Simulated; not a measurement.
**Al(111) / 4.5 Å vacuum / Al(111): how long must the leads be?**

A convergence test of lead length for Al(111) / 4.5 Å vacuum / Al(111).

Method: plane-wave DFT, PBE, PAW files; density and current solved under bias between two reservoirs (Landauer), atoms on ideal sites.

### Step 1. The structure

The cell holds 20 atoms: 20 Al. Its edges and angles: a = 2.862 Å, b = 2.862 Å, c = 60.568 Å, α = 90.0°, β = 90.0°, γ = 120.0°. It derives from Al. Regions: left lead, 10 atoms (10 Al); right lead, 10 atoms (10 Al). Vacuum lies along c.

### Step 2. Leads of 21.0 Å

The density is solved on a 8×8 mesh with one point along the slab's normal, since vacuum closes the cell; the transmission takes a finer 18×18 mesh, because tunnelling weighs small parts of the zone. The current is taken at 300 K, and the energy step of 0.036 eV resolves that Fermi function; the density is filled with the wider smearing of 0.1 eV, which the coarser mesh needs. The outer part of each lead acts as a reservoir. Here each lead spans 21 Å between its outer planes; longer leads screen the junction better and cost more bands and plane waves.

The input, input.yaml:

```yaml
crystal:
  lattice:
    - [2.862347037, 0.0, 0.0]
    - [-1.4311735185, 2.4788652485, 0.0]
    - [0.0, 0.0, 60.5677382451]
  atoms:
    - { symbol: Al, position: [0.0, 0.0, 0.115573079] }
    - { symbol: Al, position: [0.3333333333, 0.6666666667, 0.1541595714] }
    - { symbol: Al, position: [0.6666666667, 0.3333333333, 0.1927460638] }
    - { symbol: Al, position: [0.0, 0.0, 0.2313325561] }
    - { symbol: Al, position: [0.3333333333, 0.6666666667, 0.2699190485] }
    - { symbol: Al, position: [0.6666666667, 0.3333333333, 0.3085055409] }
    - { symbol: Al, position: [0.0, 0.0, 0.3470920332] }
    - { symbol: Al, position: [0.3333333333, 0.6666666667, 0.3856785256] }
    - { symbol: Al, position: [0.6666666667, 0.3333333333, 0.4242650179] }
    - { symbol: Al, position: [0.0, 0.0, 0.4628515103] }
    - { symbol: Al, position: [0.6666666667, 0.3333333333, 0.5371484897] }
    - { symbol: Al, position: [0.0, 0.0, 0.5757349821] }
    - { symbol: Al, position: [0.3333333333, 0.6666666667, 0.6143214744] }
    - { symbol: Al, position: [0.6666666667, 0.3333333333, 0.6529079668] }
    - { symbol: Al, position: [0.0, 0.0, 0.6914944591] }
    - { symbol: Al, position: [0.3333333333, 0.6666666667, 0.7300809515] }
    - { symbol: Al, position: [0.6666666667, 0.3333333333, 0.7686674439] }
    - { symbol: Al, position: [0.0, 0.0, 0.8072539362] }
    - { symbol: Al, position: [0.3333333333, 0.6666666667, 0.8458404286] }
    - { symbol: Al, position: [0.6666666667, 0.3333333333, 0.884426921] }
kpoints:
  mp_grid: { grid: [8, 8, 1] }
hamiltonian:
  xc: pbe
scf:
  occupations: { method: fermi_dirac, width: 0.1 }
  max_iter: 80
output:
  current_voltage:
    leads: [[4, 5], [14, 15]]
    bias: [0.5]
    kmesh: [18, 18]
    de: 0.036
    electrode_ends: [9, 10]
  write_potential: true
  write_density: true
  volumetric_format: npy
```

The run is started by

```
$ dft run input.yaml --threads 8 --pin off --max-ram 14336MiB --backend cpu --events-out ev --progress --plain --runs-dir out
```

Numbers of over 12 decimals in the logs are rounded to 6 here.

Log:

```text
Engine: dft, aarch64-unknown-linux-gnu
Pseudopotentials: kind: paw
Pseudopotential: Al, paw, valence charge 3, recommended cutoff 420 eV (normal), Al.paw
Functional definition: PBE
  parameter kappa = 0.804
  parameter beta = 0.066725
  exchange = pbe_x(kappa = kappa, mu = beta*pi^2/3)
  correlation = pbe_c(beta = beta)
Crystal: 20 atoms, lattice volume = 429.751 Å³
Basis set: ecut = 420 eV, 8411 PW (Γ)
Bands: 50, of which v1, the nominal top of the filled ones, is band 30 counted from 1 (29 counted from 0)
Symmetry: 12 space group operations
Space group: P-3m1 (ITA 164), of the structure as read, at distance tolerance 7.5e-5 Å
k-points: 10 of 64
Non-local potential: Al, projectors of the file, l = 0: 2, l = 1: 2, l = 2: 1
PAW form: soft (Blöchl's): semilocal exchange-correlation on the pseudo side does not see the compensation charge
PAW one-centre angular grid: Al, 110 points (default); XC on 64 Gauss nodes
Initial density: superposition of atomic densities (neutral atoms: chi_scale 0, normalization atom), corrected by the library's trained network
Initial wavefunctions: pseudopotential atomic-orbital guess
Functional: x = pbe(κ = 0.804, μ = 0.219515), c = pbe(β = 0.066725)
SCF iter   1: F=—  HF=-10748.738758 eV  |F-HF|=—  |Δ(HF+E_count)|=         —  Δρ=2.07e-3  dr2=1.26e0  ethr=1.77e-3  ⟨swp⟩=13.1  Hψ=3475  notcnv=0  defer=12
preconditioner: auto → LDOS  [metal: Δε(μ)=0.113 eV  Ē_g=7.037 eV  σ=0.100 eV  W_gap=0.27  n_scr=36 (ndim 8)  ℏωp=13.9 eV  f_vac=0.159  D(μ)=6.33/eV (n_scr^D=30)  β→1.0]
SCF iter   2: F=—  HF=-10748.719497 eV  |F-HF|=—  |Δ(HF+E_count)|=   1.93e-2  Δρ=9.24e-4  dr2=1.36e-1  ethr=1.77e-3  ⟨swp⟩=1.3  Hψ=597  notcnv=0  defer=31
SCF iter   3: F=—  HF=-10748.716740 eV  |F-HF|=—  |Δ(HF+E_count)|=   2.76e-3  Δρ=1.18e-4  dr2=1.71e-4  ethr=2.27e-4  ⟨swp⟩=1.2  Hψ=452  notcnv=0  defer=38
SCF iter   4: F=—  HF=-10748.717039 eV  |F-HF|=—  |Δ(HF+E_count)|=   2.99e-4  Δρ=4.61e-5  dr2=3.18e-5  ethr=2.84e-7  ⟨swp⟩=3.3  Hψ=1081  notcnv=0  defer=38
SCF iter   5: F=—  HF=-10748.717080 eV  |F-HF|=—  |Δ(HF+E_count)|=   4.09e-5  Δρ=2.29e-5  dr2=1.49e-5  ethr=5.30e-8  ⟨swp⟩=2.4  Hψ=779  notcnv=0  defer=36
SCF iter   6: F=—  HF=-10748.717078 eV  |F-HF|=—  |Δ(HF+E_count)|=   2.13e-6  Δρ=4.81e-6  dr2=4.84e-7  ethr=2.48e-8  ⟨swp⟩=2.1  Hψ=639  notcnv=0  defer=36
SCF iter   7: F=-10748.717078 eV  HF=-10748.717078 eV  |F-HF|=4.00e-11  |Δ(HF+E_count)|=   5.62e-8  Δρ=1.20e-6  dr2=1.89e-8  ethr=1.67e-10  ⟨swp⟩=30.4  Hψ=3244  notcnv=0
SCF 1 converged in 7 iterations: F = -10748.717078 eV  dr2 = 1.89e-8
  greatest PAW one-centre occupation: 0.463 electrons in one spin orbital (limit 2), on the Al atom at site 19 (counted from 0), in its partial waves of l = 0
bias +0 V, iteration  1: dr2 1.85e-1 eV, mean Fermi level 5.1595 eV
bias +0 V, iteration  2: dr2 2.99e-2 eV, mean Fermi level 5.1544 eV
bias +0 V, iteration  3: dr2 2.44e-4 eV, mean Fermi level 5.1552 eV
bias +0 V, iteration  4: dr2 8.60e-6 eV, mean Fermi level 5.1547 eV
bias +0 V, iteration  5: dr2 9.09e-7 eV, mean Fermi level 5.1546 eV
bias +0 V, iteration  6: dr2 2.84e-7 eV, mean Fermi level 5.1546 eV
bias +0 V, iteration  7: dr2 1.93e-8 eV, mean Fermi level 5.1545 eV
bias +0.5 V, iteration  1: dr2 6.78e1 eV, mean Fermi level 5.1562 eV
bias +0.5 V, iteration  2: dr2 1.32e-1 eV, mean Fermi level 5.1563 eV
bias +0.5 V, iteration  3: dr2 1.77e-2 eV, mean Fermi level 5.1551 eV
bias +0.5 V, iteration  4: dr2 1.17e-3 eV, mean Fermi level 5.1556 eV
bias +0.5 V, iteration  5: dr2 6.45e-5 eV, mean Fermi level 5.1554 eV
bias +0.5 V, iteration  6: dr2 9.26e-6 eV, mean Fermi level 5.1553 eV
bias +0.5 V, iteration  7: dr2 7.42e-7 eV, mean Fermi level 5.1553 eV
bias +0.5 V, iteration  8: dr2 8.60e-8 eV, mean Fermi level 5.1553 eV
transmission: 106 of 1036 steps passed
transmission: 218 of 1036 steps passed
[...]
transmission: 1036 of 1036 steps passed
WARN: The output density's exchange-correlation potential varies sharply where the density is thin. Do not read a vacuum level from v_tot or v_xc, or from such a field of the output density. On a cell that repeats whose density bears no net charge and no dipole along the vacuum's axis use v_es (v_loc + v_h of the components); under efield.dipole_correction with no amplitude use v_es + v_field, which holds any externa [...]
SCF converged after 7 iterations
Free energy (F): -10748.717078 eV
Harris-Foulkes:  -10748.717078 eV  (|F-HF|=4.00e-11)
Internal energy: -10748.491811 eV  (E = F + TS)
E sigma→0 (E₀):  -10748.604444 eV
Entropy (-TS):   -0.225267 eV (-11.263 meV/atom)
Fermi energy:    5.147075 eV
--- Per-component energies (eV) ---
  E_band       = 54.205976
  E_kinetic    = 446.687988
  E_local      = -14434.708217  (includes V_loc(G=0)·N_el)
  E_nonlocal   = 206.971043
  E_hartree    = 7240.340674
  E_xc         = -789.739301
  E_vxc        = -572.556000  (∫ρ·V_xc dr)
  E_paw        = -9346.298829  (= ΣΔE_a)
  E_vpaw       = -72.862587  (= ΣTr[D̂ρ^β])
  E_aug_tail   = -0.000044  (compensation charges beyond the density's cutoff)
  E_ewald      = 5928.254875
  E_smearing   = -0.225267  (= −TS)
  E_closure    = 0.000000  (closes the sum)
  Σ components = -10748.717078   (vs F -10748.717078, Δ=0.00e0)
--- Band table (eV; the first three rows and the last of 10) ---
  k-point 0: bands = [... 26 lower, 5.0629, 5.3864, 6.4331, 6.8408, 7.7650, 8.2113, 8.7732, 9.2982, ... 16 higher]
  k-point 1: bands = [... 26 lower, 5.4059, 5.7250, 6.7677, 7.1693, 8.0916, 8.5326, 9.1164, 9.6176, ... 16 higher]
  k-point 2: bands = [... 26 lower, 6.2753, 6.5132, 7.0679, 7.1880, 7.4911, 7.5874, 7.7242, 7.7254, ... 16 higher]
  k-point 9: bands = [... 26 lower, 3.9338, 3.9352, 4.1315, 4.1318, 4.2242, 4.2408, 4.3980, 4.3988, ... 16 higher]
--- Current–voltage curve ---
  leads      : [4, 5] from 7.00 to 28.03 and [14, 15] from 32.53 to 53.57 Å, reservoirs outside 20.39 and 40.18
  electrodes : end at 28.03 and 32.53 Å
  density    : 84 bands, filled at a thermal energy of 1.000e-1 eV; current at 300 K
  bias (V)   current (A)   every other point   every other energy   edges, levels   drop (V)   electrons moved   misfit (meV)   iterations
        +0      0.0000e0            0.0000e0             0.0000e0        0.0000e0     +0.000            0.00e0           16.1   7
      +0.5     6.4523e-6           6.2524e-6            6.4542e-6       2.5364e-9     +0.441           9.04e-3           17.6   8
  At 0 V the conductance is 1.2736e-5 S, 1.7950e14 S/m².
```

Run time: 84 s. Hardware: 8 threads of Arm Neoverse N1, shared host; peak memory 2 GiB.

The run finished; it serves as a test, and its numbers are not taken as the result.

### Step 3. Leads of 23.4 Å

Here each lead spans 23.4 Å between its outer planes; longer leads screen the junction better and cost more bands and plane waves.

System of this step: Al(111) / 4.5 Å vacuum / Al(111). The cell holds 22 atoms: 22 Al. Cell: a = 2.862 Å, b = 2.862 Å, c = 65.242 Å, α = 90.0°, β = 90.0°, γ = 120.0°. It derives from Al. Regions: left lead, 11 atoms (11 Al); right lead, 11 atoms (11 Al). Vacuum lies along c.

The input, input.yaml:

```yaml
crystal:
  lattice:
    - [2.862347037, 0.0, 0.0]
    - [-1.4311735185, 2.4788652485, 0.0]
    - [0.0, 0.0, 65.2419313834]
  atoms:
    - { symbol: Al, position: [0.0, 0.0, 0.107292961] }
    - { symbol: Al, position: [0.3333333333, 0.6666666667, 0.1431149626] }
    - { symbol: Al, position: [0.6666666667, 0.3333333333, 0.1789369642] }
    - { symbol: Al, position: [0.0, 0.0, 0.2147589658] }
    - { symbol: Al, position: [0.3333333333, 0.6666666667, 0.2505809673] }
    - { symbol: Al, position: [0.6666666667, 0.3333333333, 0.2864029689] }
    - { symbol: Al, position: [0.0, 0.0, 0.3222249705] }
    - { symbol: Al, position: [0.3333333333, 0.6666666667, 0.3580469721] }
    - { symbol: Al, position: [0.6666666667, 0.3333333333, 0.3938689737] }
    - { symbol: Al, position: [0.0, 0.0, 0.4296909752] }
    - { symbol: Al, position: [0.3333333333, 0.6666666667, 0.4655129768] }
    - { symbol: Al, position: [0.0, 0.0, 0.5344870232] }
    - { symbol: Al, position: [0.3333333333, 0.6666666667, 0.5703090248] }
    - { symbol: Al, position: [0.6666666667, 0.3333333333, 0.6061310263] }
    - { symbol: Al, position: [0.0, 0.0, 0.6419530279] }
    - { symbol: Al, position: [0.3333333333, 0.6666666667, 0.6777750295] }
    - { symbol: Al, position: [0.6666666667, 0.3333333333, 0.7135970311] }
    - { symbol: Al, position: [0.0, 0.0, 0.7494190327] }
    - { symbol: Al, position: [0.3333333333, 0.6666666667, 0.7852410342] }
    - { symbol: Al, position: [0.6666666667, 0.3333333333, 0.8210630358] }
    - { symbol: Al, position: [0.0, 0.0, 0.8568850374] }
    - { symbol: Al, position: [0.3333333333, 0.6666666667, 0.892707039] }
kpoints:
  mp_grid: { grid: [8, 8, 1] }
hamiltonian:
  xc: pbe
scf:
  occupations: { method: fermi_dirac, width: 0.1 }
  max_iter: 80
output:
  current_voltage:
    leads: [[4, 5], [15, 16]]
    bias: [0.5]
    kmesh: [18, 18]
    de: 0.036
    electrode_ends: [10, 11]
  write_potential: true
  write_density: true
  volumetric_format: npy
```

Log:

```text
[...]
Crystal: 22 atoms, lattice volume = 462.916 Å³
Basis set: ecut = 420 eV, 9075 PW (Γ)
Bands: 55, of which v1, the nominal top of the filled ones, is band 33 counted from 1 (32 counted from 0)
Symmetry: 12 space group operations
[...]
k-points: 10 of 64
[...]
SCF iter   1: F=—  HF=-11823.729090 eV  |F-HF|=—  |Δ(HF+E_count)|=         —  Δρ=1.99e-3  dr2=1.42e0  ethr=1.77e-3  ⟨swp⟩=12.4  Hψ=3782  notcnv=0  defer=17
[...]
SCF iter   7: F=-11823.707534 eV  HF=-11823.707534 eV  |F-HF|=1.11e-8  |Δ(HF+E_count)|=   3.68e-8  Δρ=8.92e-7  dr2=1.80e-8  ethr=1.52e-10  ⟨swp⟩=11.4  Hψ=1181  notcnv=0
SCF 1 converged in 7 iterations: F = -11823.707534 eV  dr2 = 1.80e-8
[...]
bias +0 V, iteration  1: dr2 4.04e-1 eV, mean Fermi level 5.3436 eV
bias +0 V, iteration  2: dr2 1.61e-3 eV, mean Fermi level 5.3414 eV
bias +0 V, iteration  3: dr2 6.44e-5 eV, mean Fermi level 5.3412 eV
bias +0 V, iteration  4: dr2 4.09e-6 eV, mean Fermi level 5.3411 eV
bias +0 V, iteration  5: dr2 4.05e-7 eV, mean Fermi level 5.3411 eV
bias +0 V, iteration  6: dr2 1.32e-8 eV, mean Fermi level 5.3411 eV
bias +0.5 V, iteration  1: dr2 9.59e1 eV, mean Fermi level 5.3551 eV
bias +0.5 V, iteration  2: dr2 2.91e0 eV, mean Fermi level 5.3457 eV
bias +0.5 V, iteration  3: dr2 8.18e-2 eV, mean Fermi level 5.3393 eV
bias +0.5 V, iteration  4: dr2 3.86e-4 eV, mean Fermi level 5.3417 eV
bias +0.5 V, iteration  5: dr2 4.23e-5 eV, mean Fermi level 5.3415 eV
bias +0.5 V, iteration  6: dr2 1.45e-5 eV, mean Fermi level 5.3416 eV
bias +0.5 V, iteration  7: dr2 7.57e-7 eV, mean Fermi level 5.3417 eV
bias +0.5 V, iteration  8: dr2 7.60e-8 eV, mean Fermi level 5.3417 eV
transmission: 106 of 1036 steps passed
transmission: 218 of 1036 steps passed
[...]
transmission: 1036 of 1036 steps passed
[...]
SCF converged after 7 iterations
Free energy (F): -11823.707534 eV
[...]
Internal energy: -11823.404923 eV  (E = F + TS)
E sigma→0 (E₀):  -11823.556228 eV
Entropy (-TS):   -0.302611 eV (-13.755 meV/atom)
Fermi energy:    5.327276 eV
[...]
--- Band table (eV; the first three rows and the last of 10) ---
  k-point 0: bands = [... 29 lower, 5.1581, 6.1450, 6.4955, 7.4073, 7.8161, 8.5480, 8.9733, 9.2865, ... 18 higher]
  k-point 1: bands = [... 29 lower, 5.4988, 6.4821, 6.8274, 7.7352, 8.1380, 8.8770, 9.2940, 9.6254, ... 18 higher]
  k-point 2: bands = [... 29 lower, 6.3722, 7.0493, 7.1867, 7.5033, 7.6014, 7.8547, 7.8576, 7.9524, ... 18 higher]
  k-point 9: bands = [... 29 lower, 4.1251, 4.2331, 4.2486, 4.2896, 4.2952, 4.5104, 4.5111, 4.7045, ... 18 higher]
--- Current–voltage curve ---
[...]
electrodes : end at 30.37 and 34.87 Å
  density    : 92 bands, filled at a thermal energy of 1.000e-1 eV; current at 300 K
[...]
+0.5     6.4597e-6           6.2616e-6            6.4619e-6      2.7286e-10     +0.441           9.04e-3           14.4   8
  At 0 V the conductance is 1.2743e-5 S, 1.7959e14 S/m².
```

Wall time 94 s (8 threads); peak memory 2.3 GiB; 9.5 min of CPU time.

Numbers from this step:

```yaml
free_energy: -11823.7075 eV
energy_at_zero_smearing: -11823.5562 eV
fermi_energy: 5.327 eV
conductance_at_0_v: 1.80e14 S/m²
conductance_at_0_v_per_cell: 0.1645 G₀
current_at_0p5_v: 6.46e-6 A
voltage_drop_at_0p5_v: 0.4409 V
cell_area: 7.095 Å²
i_v_at_the_lowest_positive_bias_per_cell: 0.1667 G₀
```

Cell area 7.095 Å². The current through one cell, I by bias:

| bias (V) | current through one cell, I (μA) |
| --- | --- |
| 0.000 | 0 |
| 0.500 | 6.46 |

Curves for up to five of the biases; the window between the two Fermi levels is ±V/2. The transmission per spin, zone mean by energy, zero at the mean Fermi level; read off at these points:

| energy (eV) | 0 V | 0.5 V |
| --- | --- | --- |
| -0.540 | - | 0.168 |
| -0.504 | - | 0.146 |
| -0.432 | - | 0.143 |
| -0.396 | - | 0.143 |
| -0.324 | - | 0.151 |
| -0.288 | 0.152 | 0.163 |
| -0.216 | 0.151 | 0.157 |
| -0.180 | 0.152 | 0.164 |
| -0.144 | 0.154 | 0.158 |
| -0.072 | 0.156 | 0.160 |
| -0.036 | 0.157 | 0.156 |
| 0.000 | 0.162 | 0.156 |
| 0.036 | 0.165 | 0.159 |
| 0.072 | 0.177 | 0.169 |
| 0.144 | 0.173 | 0.167 |
| 0.180 | 0.175 | 0.170 |
| 0.216 | 0.177 | 0.176 |
| 0.252 | 0.217 | 0.198 |
| 0.288 | 0.187 | 0.185 |
| 0.324 | - | 0.189 |
| 0.396 | - | 0.193 |
| 0.432 | - | 0.196 |
| 0.504 | - | 0.219 |
| 0.540 | - | 0.211 |

Open channels of the leads at 0 V, zone mean against energy, zero at the Fermi level:

| energy (eV) | channels left | channels right |
| --- | --- | --- |
| -0.288 | 1.24 | 1.24 |
| -0.252 | 1.28 | 1.28 |
| -0.216 | 1.28 | 1.28 |
| -0.180 | 1.32 | 1.32 |
| -0.144 | 1.35 | 1.35 |
| -0.108 | 1.32 | 1.32 |
| -0.072 | 1.32 | 1.32 |
| -0.036 | 1.30 | 1.30 |
| 0.000 | 1.34 | 1.34 |
| 0.036 | 1.37 | 1.37 |
| 0.072 | 1.37 | 1.37 |
| 0.108 | 1.37 | 1.37 |
| 0.144 | 1.37 | 1.37 |
| 0.180 | 1.30 | 1.30 |
| 0.216 | 1.37 | 1.37 |
| 0.252 | 1.37 | 1.37 |
| 0.288 | 1.43 | 1.43 |

Table of Hartree potential energy less that at 0 V, planar mean, 0.5 V by z:

z (Å), Hartree potential energy less that at 0 V, planar mean, 0.5 V (eV) and a bar from the least value:
```
        2      0.088 ####################
        4      0.183 ##########################
        6      0.246 ##############################
        8      0.248 ##############################
       10      0.246 ##############################
       12      0.244 ##############################
       14      0.240 ##############################
       16      0.235 #############################
       18      0.230 #############################
       20      0.227 #############################
       22      0.224 #############################
       24      0.226 #############################
       26      0.223 #############################
       28      0.220 ############################
       30      0.221 ############################
       32      0.135 #######################
       34     -0.219 ##
       36     -0.218 ##
       38     -0.215 ##
       40     -0.214 ##
       42     -0.216 ##
       44     -0.220 ##
       46     -0.217 ##
       48     -0.231 #
       50     -0.238 #
       52     -0.246 
       54     -0.246 
       56     -0.246 
       58     -0.249 
       60     -0.240 #
       62     -0.164 #####
       64     -0.068 ###########
```

The biased cycles converged, and the potential of a lead differs from one period to the next by at most 14 meV, within some hundredths of an eV as wanted.

[end of part 1 of 2]

[Logs are printed without paths, hosts, clocks, repeated set-up lines and the standing remarks that a program may print on its own settings, such as how far it seeks lower states.]

[Hosts, paths, dates, database ids (printed as entryN), source tags and the programs' standing remarks are cut or masked in the printed files.]
